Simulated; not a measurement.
# 1T-ZrS2 bilayer (AB) in a perpendicular field, part 3 of 4

Aim: how the 1T-ZrS2 bilayer (AB) screens a field along its normal, and what the field does to its bands. A positive field points along +c.

Plane-wave DFT, PBEsol-D3(BJ), built-in PAW (set soft_1); PAW set soft_1 (the session's first sound run).

So far, gap along the path (eV): step 3 (single point, field 0) 0.705; step 4 (field 0.1 V/Å) 0.687; step 5 (field -0.1 V/Å) 0.687; step 6 (field 0.5 V/Å) 0.462; step 7 (field -0.3 V/Å) 0.588.

**8. Response, atoms held**

This step: plane-wave DFT, PBEsol-D3(BJ), built-in PAW (set soft_1); response to a field along the normal, atoms held; PAW set soft_1.

The dipoles give the slope, and the difference of two potentials shows where the field is screened.

This step gave:

| Property | Result |
| --- | --- |
| equivalent conductor thickness p/(ε₀AE) | 9.650 Å |
| distance between the outer atoms | 8.626 Å |

The dipole of the cell by applied field:

| applied field (V/Å) | dipole of the cell (e·Å) |
| --- | --- |
| -0.300 | -0.180 |
| -0.100 | -0.0598 |
| 0.000 | -1.8e-6 |
| 0.100 | 0.0598 |
| 0.500 | 0.300 |

Local field over the applied field, running mean. From the potentials at -0.1 and 0.1 V/Å; running mean over 2.5 Å. Local field over applied field against z:

| z (Å) | local field over applied field |
| --- | --- |
| 4.5 | 0.999 |
| 5.0 | 0.998 |
| 5.5 | 0.993 |
| 6.0 | 0.978 |
| 6.5 | 0.937 |
| 7.0 | 0.842 |
| 7.5 | 0.688 |
| 8.0 | 0.510 |
| 8.5 | 0.333 |
| 9.0 | 0.185 |
| 9.5 | 0.0951 |
| 10.0 | 0.0608 |
| 10.5 | 0.0513 |
| 11.0 | 0.0578 |
| 11.5 | 0.0868 |
| 12.0 | 0.147 |
| 12.5 | 0.218 |
| 13.0 | 0.260 |
| 13.5 | 0.264 |
| 14.0 | 0.233 |
| 14.5 | 0.166 |
| 15.0 | 0.0994 |
| 15.5 | 0.0624 |
| 16.0 | 0.0514 |
| 16.5 | 0.0569 |
| 17.0 | 0.0821 |
| 17.5 | 0.156 |
| 18.0 | 0.291 |
| 18.5 | 0.465 |
| 19.0 | 0.644 |
| 19.5 | 0.808 |
| 20.0 | 0.919 |
| 20.5 | 0.971 |
| 21.0 | 0.991 |
| 21.5 | 0.997 |
| 22.0 | 0.999 |

The induced electron density oscillates, so the rows of the table below give means over windows of 1 Å about each position, cut where the curve ends. Its maxima inside the range that stand out by 2 % of the span (Å: e/Å³ per V/Å): 8.1: 0.00387, 10.9: 5.2e-4, 14.1: 0.00239, 16.6: 5.5e-4. Its minima: 10.1: -5.5e-4, 12.6: -0.00239, 15.7: -5.2e-4, 18.5: -0.00387.

Electrons, planar mean, per unit field. The induced electron density by z; means over each step:

| z (Å) | induced electron density (e/Å³ per V/Å) |
| --- | --- |
| 5 | 1.0e-5 |
| 6 | 1.1e-4 |
| 7 | 9.8e-4 |
| 8 | 0.00325 |
| 9 | 9.7e-4 |
| 10 | -2.4e-4 |
| 11 | 2.4e-4 |
| 12 | -8.8e-4 |
| 13 | -0.00123 |
| 14 | 0.00184 |
| 15 | 2.4e-4 |
| 16 | -1.4e-4 |
| 17 | -2.8e-5 |
| 18 | -0.00206 |
| 19 | -0.00257 |
| 20 | -4.6e-4 |
| 21 | -4.8e-5 |
| 22 | -4.2e-6 |

The smaller of the gaps on the path and on the k-mesh, counted as 0 under 0.03 eV. Gap against applied field:

| applied field (V/Å) | gap (eV) |
| --- | --- |
| -0.300 | 0.589 |
| -0.100 | 0.687 |
| 0.000 | 0.705 |
| 0.100 | 0.687 |
| 0.500 | 0.462 |

By hand: between -0.1 and 0.1 V/Å the dipole changes by 0.1196 e·Å, a slope of 0.5980 e·Å²/V. A perfect conductor of thickness t has p = ε₀AEt, so t = 180.95 × 0.5980 / 11.214 = 9.65 Å (e/ε₀ = 180.95 V·Å, A in Å²).

The induced dipole is that of a conductor 9.65 Å thick.

**9. Field on, atoms free, field 0.1 V/Å**

This step: plane-wave DFT, PBEsol-D3(BJ), built-in PAW (set soft_1); PAW set soft_1.

Now the atoms may follow the field. A weak field makes forces of meV/Å to tens of meV/Å, so the force tolerance is set well below the usual one.

Input file input.yaml:

```yaml
crystal:
  lattice:
    - [3.5984377351, 0.0, 0.0]
    - [-1.7992188675, 3.1163384925, 0.0]
    - [0.0, 0.0, 26.6261739921]
  atoms:
    - { symbol: S, position: [0.6666666667, 0.3333333333, 0.3380132648] }
    - { symbol: Zr, position: [0.0, 0.0, 0.3928421479] }
    - { symbol: S, position: [0.3333333333, 0.6666666667, 0.447533983] }
    - { symbol: S, position: [0.0, 0.0, 0.552466017] }
    - { symbol: Zr, position: [0.3333333333, 0.6666666667, 0.6071578521] }
    - { symbol: S, position: [0.6666666667, 0.3333333333, 0.6619867352] }
kpoints:
  mp_grid: { grid: [12, 12, 1] }
hamiltonian:
  xc: pbesol
  dispersion: d3bj
  pseudopotentials: { kind: paw, paw: { folder: soft_1 }, xc_functional: pbe }
scf:
  occupations: { method: fermi_dirac, width: 0.05 }
  convergence: { dr2_threshold: 1.0e-10 }
efield:
  axis: 3
  dipole_correction: true
  ramp_position: 0.9531
  ramp_width: 0.0939
  amplitude: 0.1
relax:
  f_tol: 0.001
  max_steps: 60
output:
  write_potential: true
  write_density: true
  volumetric_format: npy
```

Command:

```bash
> dft run input.yaml --threads 4 --pin off --max-ram 6144MiB --backend cpu --events-out ev --progress --plain --runs-dir out
```

Numbers of over 12 decimals in the logs are rounded to 6 here.

Output:

```text
[...]
Crystal: 6 atoms, lattice volume = 298.585 Å³
Basis set: ecut = 420 eV, 5777 PW (Γ), exchange–correlation on 50×50×360 points (8 copies of the dense FFT grid, shifted against one another)
Bands: 30, of which v1, the nominal top of the filled ones, is band 24 counted from 1 (23 counted from 0)
Symmetry: 6 space group operations
k-points: 19 of 144 (time reversal used)
[...]
SCF iter   1: F=—  HF=-11809.368177 eV  |F-HF|=—  |Δ(HF+E_count)|=         —  Δρ=3.21e-2  dr2=4.69e0  ethr=3.10e-3  p=0.066 e·Å  D=4.03e-2 V/Å  ΔV_dip=-1.07 eV  dr2_dipole=5.83e-4  V_vac-E_F(+/−)=8.01/6.74 eV  ⟨swp⟩=9.8  Hψ=3454  notcnv=0
[...]
SCF iter  17: F=-11807.854351 eV  HF=-11807.854351 eV  |F-HF|=3.64e-11  |Δ(HF+E_count)|=  1.75e-10  Δρ=3.48e-8  dr2=7.47e-12  ethr=1.00e-12  p=0.060 e·Å  D=3.62e-2 V/Å  ΔV_dip=-0.97 eV  dr2_dipole=1.49e-14  V_vac-E_F(+/−)=6.60/5.22 eV  ⟨swp⟩=6.7  Hψ=3516  notcnv=0
SCF 1 converged in 17 iterations: F = -11807.854351 eV  dr2 = 7.47e-12
[...]
relax step   1: F+E_penalty+E_count = -11807.85435125 eV  Δ(F+E_penalty+E_count) = +0.000e0 eV  max|allowed force component| = 3.737e-2 eV/Å  Δτ_max = 0.0000 Å  (17 SCF iters, accepted)
[...]
SCF iter  11: F=-11807.854415 eV  HF=-11807.854415 eV  |F-HF|=3.82e-11  |Δ(HF+E_count)|=  2.36e-11  Δρ=8.34e-8  dr2=3.18e-11  ethr=1.00e-12  p=0.062 e·Å  D=3.77e-2 V/Å  ΔV_dip=-1.00 eV  dr2_dipole=8.13e-12  V_vac-E_F(+/−)=6.58/5.24 eV  ⟨swp⟩=8.0  Hψ=3190  notcnv=0
SCF 2 converged in 11 iterations: F = -11807.854415 eV  dr2 = 3.18e-11
relax step   2: F+E_penalty+E_count = -11807.85441462 eV  Δ(F+E_penalty+E_count) = -6.337e-5 eV  max|allowed force component| = 1.624e-2 eV/Å  Δτ_max = 0.0044 Å  (11 SCF iters, accepted)
SCF iter   1: F=—  HF=-11807.854432 eV  |F-HF|=—  |Δ(HF+E_count)|=         —  Δρ=2.75e-4  dr2=3.17e-4  ethr=1.84e-5  p=0.062 e·Å  D=3.77e-2 V/Å  ΔV_dip=-1.00 eV  dr2_dipole=6.32e-6  V_vac-E_F(+/−)=6.58/5.24 eV  ⟨swp⟩=2.1  Hψ=1177  notcnv=0  defer=14
[...]
SCF iter  11: F=-11807.854419 eV  HF=-11807.854419 eV  |F-HF|=2.91e-11  |Δ(HF+E_count)|=  1.82e-12  Δρ=9.45e-8  dr2=6.37e-11  ethr=1.00e-12  p=0.062 e·Å  D=3.73e-2 V/Å  ΔV_dip=-0.99 eV  dr2_dipole=4.46e-13  V_vac-E_F(+/−)=6.59/5.24 eV  ⟨swp⟩=8.0  Hψ=3110  notcnv=0
SCF 3 converged in 11 iterations: F = -11807.854419 eV  dr2 = 6.37e-11
relax step   3: F+E_penalty+E_count = -11807.85441936 eV  Δ(F+E_penalty+E_count) = -4.738e-6 eV  max|allowed force component| = 6.138e-3 eV/Å  Δτ_max = 0.0053 Å  (11 SCF iters, accepted)
[...]
relax step   4: F+E_penalty+E_count = -11807.85439983 eV  Δ(F+E_penalty+E_count) = +1.952e-5 eV  max|allowed force component| = 2.291e-2 eV/Å  Δτ_max = 0.0033 Å  (12 SCF iters, rejected (line search))
[...]
relax step   5: F+E_penalty+E_count = -11807.85443044 eV  Δ(F+E_penalty+E_count) = -1.109e-5 eV  max|allowed force component| = 1.086e-3 eV/Å  Δτ_max = 0.0016 Å  (10 SCF iters, accepted)
[...]
relax step   6: F+E_penalty+E_count = -11807.85443416 eV  Δ(F+E_penalty+E_count) = -3.717e-6 eV  max|allowed force component| = 1.001e-3 eV/Å  Δτ_max = 0.0015 Å  (11 SCF iters, accepted)
SCF iter   1: F=—  HF=-11807.854449 eV  |F-HF|=—  |Δ(HF+E_count)|=         —  Δρ=6.91e-6  dr2=2.21e-7  ethr=3.93e-9  p=0.061 e·Å  D=3.73e-2 V/Å  ΔV_dip=-0.99 eV  dr2_dipole=2.93e-9  V_vac-E_F(+/−)=6.59/5.24 eV  ⟨swp⟩=2.5  Hψ=1171  notcnv=0  defer=13
[...]
SCF iter   8: F=-11807.854434 eV  HF=-11807.854434 eV  |F-HF|=3.64e-12  |Δ(HF+E_count)|=  3.64e-12  Δρ=6.33e-8  dr2=1.47e-11  ethr=1.00e-12  p=0.061 e·Å  D=3.73e-2 V/Å  ΔV_dip=-0.99 eV  dr2_dipole=2.33e-13  V_vac-E_F(+/−)=6.59/5.24 eV  ⟨swp⟩=7.8  Hψ=3093  notcnv=0
SCF 7 converged in 8 iterations: F = -11807.854434 eV  dr2 = 1.47e-11
relax step   7: F+E_penalty+E_count = -11807.85443426 eV  Δ(F+E_penalty+E_count) = -1.016e-7 eV  max|allowed force component| = 3.794e-4 eV/Å  Δτ_max = 0.0002 Å  (8 SCF iters, accepted)
[...]
the band table was solved once a step of the walk had ended and its energy, with any forces and stress, was formed, with the checks that follow a solve (3131 applications of the Hamiltonian). They found nothing against the state; the energy, forces and stress were not computed again (output.eigenvalues in the input reference)
SCF converged after 8 iterations
Free energy (F): -11807.854434 eV
[...]
Internal energy: -11807.854395 eV  (E = F + TS)
E sigma→0 (E₀):  -11807.854415 eV
Entropy (-TS):   -0.000039 eV (-0.007 meV/atom)
Fermi energy:    0.081409 eV
Dipole field:    D = 0.037252 V/Å  (p = 0.061469 e·Å, saw-weighted, corrected)
Work function:   not extracted (applied field tilts the vacuum); planar V_es + V_field profile in the machine report
[...]
--- Forces (eV/Å), atoms counted from 1 ---
  atom   1  S      0.00000000     0.00000000    -0.00014110
  atom   2  Zr     0.00000000    -0.00000000    -0.00023435
  atom   3  S      0.00000000    -0.00000000     0.00037947
  atom   4  S      0.00000000     0.00000000    -0.00025634
  atom   5  Zr    -0.00000000     0.00000000    -0.00008517
  atom   6  S      0.00000000    -0.00000000     0.00033762
  max |Σ_I F_I| component: 1.44e-7 eV/Å
--- Band table (eV; the first three rows and the last of 19) ---
  k-point 0: bands = [... 20 lower, -0.3824, -0.3824, -0.2463, -0.2463, 1.2800, 1.2800, 1.3538, 1.3538, ... 2 higher]
  k-point 1: bands = [... 20 lower, -0.7548, -0.6113, -0.5349, -0.4677, 1.3396, 1.4346, 1.5454, 1.6342, ... 2 higher]
  k-point 2: bands = [... 20 lower, -1.0506, -1.0066, -0.8544, -0.4974, 1.2062, 1.3846, 2.0558, 2.1590, ... 2 higher]
  k-point 18: bands = [... 20 lower, -2.3090, -2.2181, -1.7223, -1.6960, 2.1028, 2.1708, 2.7263, 2.8449, ... 2 higher]
--- Relaxed structure (7 steps of the walk, 6 accepted, 0 SCFs on fresh bases) ---
  F+E_penalty+E_count = -11807.85443426 eV   max|allowed force component| = 3.794e-4 eV/Å
  atoms:
    - { symbol: S, position: [0.666667, 0.333333, 0.337963] }
    - { symbol: Zr, position: [0, 0, 0.392879] }
    - { symbol: S, position: [0.333333, 0.666667, 0.447490] }
    - { symbol: S, position: [0, 0, 0.552458] }
    - { symbol: Zr, position: [0.333333, 0.666667, 0.607232] }
    - { symbol: S, position: [0.666667, 0.333333, 0.661977] }
```

It took 30 s on 4 threads of Arm Neoverse V1, shared host; peak memory 0.57 GiB; 1.9 min of CPU time.

No atom moved by 0.005 Å in the relaxation.

This step gave:

```
dipole along the normal : 0.06147 e·Å
```

The relaxation took 7 steps and lowered the energy by 8.3e-5 eV; the largest force on the free atoms ends at 3.8e-4 eV/Å.

The dipole is 0.0615 e·Å, and the gap on the mesh 0.692 eV.

**10. Field on, atoms free, field -0.1 V/Å**

The opposite sign, again from the field-free geometry; the difference of the two cancels what relaxes without a field.

Changes to input.yaml since step 9:

```diff
@@ -26,3 +26,3 @@
   ramp_width: 0.0939
-  amplitude: 0.1
+  amplitude: -0.1
 relax:
```

Output:

```text
[...]
Crystal: 6 atoms, lattice volume = 298.585 Å³
Basis set: ecut = 420 eV, 5777 PW (Γ), exchange–correlation on 50×50×360 points (8 copies of the dense FFT grid, shifted against one another)
Bands: 30, of which v1, the nominal top of the filled ones, is band 24 counted from 1 (23 counted from 0)
Symmetry: 6 space group operations
k-points: 19 of 144 (time reversal used)
[...]
F+E_penalty+E_count = -11807.85443426 eV   max|allowed force component| = 3.820e-4 eV/Å
  atoms:
    - { symbol: S, position: [0.666667, 0.333333, 0.338023] }
    - { symbol: Zr, position: [0, 0, 0.392768] }
    - { symbol: S, position: [0.333333, 0.666667, 0.447542] }
    - { symbol: S, position: [0, 0, 0.552510] }
    - { symbol: Zr, position: [0.333333, 0.666667, 0.607121] }
    - { symbol: S, position: [0.666667, 0.333333, 0.662037] }
[key lines of the parts left out:]
SCF converged after 8 iterations
Free energy (F): -11807.854434 eV
Fermi energy:    0.081576 eV
Dipole field:    D = -0.037252 V/Å  (p = -0.061468 e·Å, saw-weighted, corrected)
```

Run time: 29 s. Hardware: 4 threads; peak memory 0.57 GiB.

No atom moved by 0.005 Å in the relaxation.

This step gave:

| Item | Value |
| --- | --- |
| dipole along the normal | -0.06147 e·Å |

The relaxation took 7 steps and lowered the energy by 8.3e-5 eV; the largest force on the free atoms ends at 3.8e-4 eV/Å.

The dipole is -0.0615 e·Å, and the gap on the mesh 0.692 eV.

**11. Response, atoms relaxed**

This step: plane-wave DFT, PBEsol-D3(BJ), built-in PAW (set soft_1); response to a field along the normal, atoms relaxed; PAW set soft_1.

The same analysis on the two relaxed runs holds the ionic part too; their mesh is coarser, so small differences from the held value can come from that.

This step gave:

```yaml
equivalent_conductor_thickness_p_eps_0ae: 9.919 Å
distance_between_the_outer_atoms: 8.627 Å
```

Dipole of the cell against applied field:

| applied field (V/Å) | dipole of the cell (e·Å) |
| --- | --- |
| -0.1000 | -0.0615 |
| 0.1000 | 0.0615 |

Local field over the applied field, running mean. From the potentials at -0.1 and 0.1 V/Å; running mean over 2.5 Å. The local field over applied field by z:

z (Å), local field over applied field and a bar from the least value:
```
        5      0.998 ##############################
        6      0.977 #############################
        7      0.808 #########################
        8      0.562 ##################
        9      0.221 #########
       10     -0.108 
       11     -0.111 
       12      0.201 ########
       13      0.274 ##########
       14      0.321 ############
       15      0.065 #####
       16     -0.104 
       17     -0.013 ###
       18      0.408 ##############
       19      0.649 #####################
       20      0.908 ############################
       21      0.990 ##############################
       22      0.999 ##############################
```

The induced electron density oscillates, so the rows of the table below give means over windows of 2.66 Å about each position, cut where the curve ends. Its maxima inside the range that stand out by 2 % of the span (Å: e/Å³ per V/Å): 8.3: 0.00656, 10.9: 0.0178, 14.1: 0.00474, 16.7: 0.0187. Its minima: 9.9: -0.0187, 12.6: -0.00474, 15.7: -0.0178, 18.3: -0.00656.

Electrons, planar mean, per unit field. Induced electron density against z; means over each step:

| z (Å) | induced electron density (e/Å³ per V/Å) |
| --- | --- |
| 5.47 | 9.8e-5 |
| 8.13 | 0.00211 |
| 10.79 | 3.6e-4 |
| 13.45 | -4.3e-5 |
| 16.11 | 5.3e-5 |
| 18.77 | -0.00252 |
| 21.43 | -5.8e-5 |

The induced dipole is that of a conductor 9.92 Å thick.

**12. Same geometry, cutoff 420 eV, functional LDA**

This step: plane-wave DFT, LDA, built-in PAW (set soft_1); PAW set soft_1.

The geometry is kept and the functional is LDA; other changes against the main runs: SCF threshold 1.0e-10 → 1.0e-09 eV, k-mesh 18×18×1 → 6×6×1 and no dispersion term, which doesn't act on the electrons.

input.yaml, the sections that differ from step 10:

```yaml
kpoints:
  mp_grid: { grid: [6, 6, 1] }
hamiltonian:
  xc: lda
  pseudopotentials: { kind: paw, paw: { folder: soft_1 }, xc_functional: pbe }
scf:
  occupations: { method: fermi_dirac, width: 0.05 }
  convergence: { dr2_threshold: 1.0e-09 }
efield:
  axis: 3
  dipole_correction: true
  ramp_position: 0.9531
  ramp_width: 0.0939
  amplitude: 0.1
# crystal, output: as in step 10
# relax: removed
```

Output:

```text
[...]
Crystal: 6 atoms, lattice volume = 298.585 Å³
Basis set: ecut = 420 eV, 5777 PW (Γ)
Bands: 30, of which v1, the nominal top of the filled ones, is band 24 counted from 1 (23 counted from 0)
Symmetry: 6 space group operations
k-points: 7 of 36 (time reversal used)
[...]
SCF iter   1: F=—  HF=-11644.025448 eV  |F-HF|=—  |Δ(HF+E_count)|=         —  Δρ=3.28e-2  dr2=4.91e0  ethr=3.10e-3  p=0.066 e·Å  D=4.03e-2 V/Å  ΔV_dip=-1.07 eV  dr2_dipole=6.61e-4  V_vac-E_F(+/−)=8.17/6.90 eV  ⟨swp⟩=9.1  Hψ=1209  notcnv=0
[...]
SCF iter  13: F=-11642.365843 eV  HF=-11642.365843 eV  |F-HF|=1.31e-10  |Δ(HF+E_count)|=  2.24e-10  Δρ=2.93e-7  dr2=2.23e-10  ethr=2.08e-12  p=0.060 e·Å  D=3.65e-2 V/Å  ΔV_dip=-0.97 eV  dr2_dipole=1.27e-11  V_vac-E_F(+/−)=6.77/5.40 eV  ⟨swp⟩=8.0  Hψ=699  notcnv=0
SCF 1 converged in 13 iterations: F = -11642.365843 eV  dr2 = 2.23e-10
[...]
SCF converged after 13 iterations
Free energy (F): -11642.365843 eV
[...]
Internal energy: -11642.365659 eV  (E = F + TS)
E sigma→0 (E₀):  -11642.365751 eV
Entropy (-TS):   -0.000184 eV (-0.031 meV/atom)
Fermi energy:    -0.077412 eV
Dipole field:    D = 0.036447 V/Å  (p = 0.060141 e·Å, saw-weighted, corrected)
Work function:   not extracted (applied field tilts the vacuum); planar V_es + V_field profile in the machine report
[...]
--- Band table (eV; the first three rows and the last of 7) ---
  k-point 0: bands = [... 20 lower, -0.5291, -0.5291, -0.3870, -0.3870, 1.0698, 1.0698, 1.1525, 1.1525, ... 2 higher]
  k-point 1: bands = [... 20 lower, -1.2080, -1.1618, -1.0042, -0.6460, 1.0036, 1.1871, 1.8511, 1.9615, ... 2 higher]
  k-point 2: bands = [... 20 lower, -1.5455, -1.4739, -1.3609, -1.2640, 0.4716, 0.8324, 2.6472, 2.7556, ... 2 higher]
  k-point 6: bands = [... 20 lower, -2.4576, -2.3522, -1.8665, -1.8380, 1.8874, 1.9640, 2.5189, 2.6334, ... 2 higher]
```

Run time: 2.6 s. Hardware: 4 threads; peak memory 0.49 GiB.

Numbers from this step:

| Quantity | Value |
| --- | --- |
| energy at zero smearing | -11642.3658 eV |
| dipole along the normal | 0.06014 e·Å |

The dipole is 0.0601 e·Å.

**13. Same geometry, cutoff 420 eV, functional LDA (run 2)**

The same run in the opposite field.

Changes to input.yaml since step 12:

```diff
@@ -25,3 +25,3 @@
   ramp_width: 0.0939
-  amplitude: 0.1
+  amplitude: -0.1
 output:
```

Output:

```text
[...]
Crystal: 6 atoms, lattice volume = 298.585 Å³
Basis set: ecut = 420 eV, 5777 PW (Γ)
Bands: 30, of which v1, the nominal top of the filled ones, is band 24 counted from 1 (23 counted from 0)
Symmetry: 6 space group operations
k-points: 7 of 36 (time reversal used)
[...]
k-point 0: bands = [... 20 lower, -0.5289, -0.5289, -0.3868, -0.3868, 1.0700, 1.0700, 1.1527, 1.1527, ... 2 higher]
  k-point 1: bands = [... 20 lower, -1.2079, -1.1616, -1.0040, -0.6459, 1.0038, 1.1873, 1.8513, 1.9616, ... 2 higher]
  k-point 2: bands = [... 20 lower, -1.5453, -1.4738, -1.3607, -1.2638, 0.4718, 0.8326, 2.6474, 2.7558, ... 2 higher]
  k-point 6: bands = [... 20 lower, -2.4574, -2.3520, -1.8664, -1.8378, 1.8876, 1.9642, 2.5191, 2.6335, ... 2 higher]
[key lines of the parts left out:]
SCF converged after 13 iterations
Free energy (F): -11642.365843 eV
Fermi energy:    -0.077242 eV
Dipole field:    D = -0.036444 V/Å  (p = -0.060136 e·Å, saw-weighted, corrected)
```

Elapsed: 2.7 s, on 4 threads; peak memory 0.49 GiB.

The dipole is -0.0601 e·Å.

**14. Response at this level**

This step: plane-wave DFT, LDA, built-in PAW (set soft_1); response to a field along the normal, atoms held; PAW set soft_1.

The two signs of the field give the slope at this level.

This step gave:

```yaml
equivalent_conductor_thickness_p_eps_0ae: 9.704 Å
distance_between_the_outer_atoms: 8.626 Å
```

The induced dipole is that of a conductor 9.70 Å thick.

**15. Same geometry, cutoff 420 eV, functional PBE**

This step: plane-wave DFT, PBE, built-in PAW (set soft_1); PAW set soft_1.

The geometry is kept and the functional is PBE; other changes against the main runs: SCF threshold 1.0e-10 → 1.0e-09 eV, k-mesh 18×18×1 → 6×6×1 and no dispersion term, which doesn't act on the electrons.

Changes to input.yaml since step 13:

```diff
@@ -15,4 +15,4 @@
 hamiltonian:
-  xc: lda
-  pseudopotentials: { kind: paw, paw: { folder: soft_1 }, xc_functional: pbe }
+  xc: pbe
+  pseudopotentials: { kind: paw, paw: { folder: soft_1 } }
 scf:
@@ -25,3 +25,3 @@
   ramp_width: 0.0939
-  amplitude: -0.1
+  amplitude: 0.1
 output:
```

Output:

```text
[...]
Crystal: 6 atoms, lattice volume = 298.585 Å³
Basis set: ecut = 420 eV, 5777 PW (Γ)
Bands: 30, of which v1, the nominal top of the filled ones, is band 24 counted from 1 (23 counted from 0)
Symmetry: 6 space group operations
k-points: 7 of 36 (time reversal used)
[...]
k-point 0: bands = [... 20 lower, -0.3575, -0.3575, -0.2138, -0.2138, 1.3541, 1.3541, 1.4423, 1.4423, ... 2 higher]
  k-point 1: bands = [... 20 lower, -1.0062, -0.9666, -0.8079, -0.4615, 1.2926, 1.4724, 2.1196, 2.2318, ... 2 higher]
  k-point 2: bands = [... 20 lower, -1.3542, -1.2761, -1.1704, -1.0725, 0.7687, 1.1193, 2.9205, 3.0314, ... 2 higher]
  k-point 6: bands = [... 20 lower, -2.2721, -2.1604, -1.6786, -1.6461, 2.1796, 2.2619, 2.8006, 2.9040, ... 2 higher]
[key lines of the parts left out:]
SCF converged after 15 iterations
Free energy (F): -11985.122565 eV
Fermi energy:    0.155984 eV
Dipole field:    D = 0.036133 V/Å  (p = 0.059622 e·Å, saw-weighted, corrected)
```

Run time: 2.9 s. Hardware: 4 threads; peak memory 0.51 GiB.

The dipole is 0.0596 e·Å.

[end of part 3 of 4]

[Logs are printed without paths, hosts, clocks, repeated set-up lines and the standing remarks that a program may print on its own settings, such as how far it seeks lower states.]

[Hosts, paths, dates, database ids (printed as entryN), source tags and the programs' standing remarks are cut or masked in the printed files.]

[Maps of the electrostatic potential energy from the program leave out the sawtooth potential of an applied field or a dipole correction, so their vacuum need not be flat; planar profiles and work functions include it.]
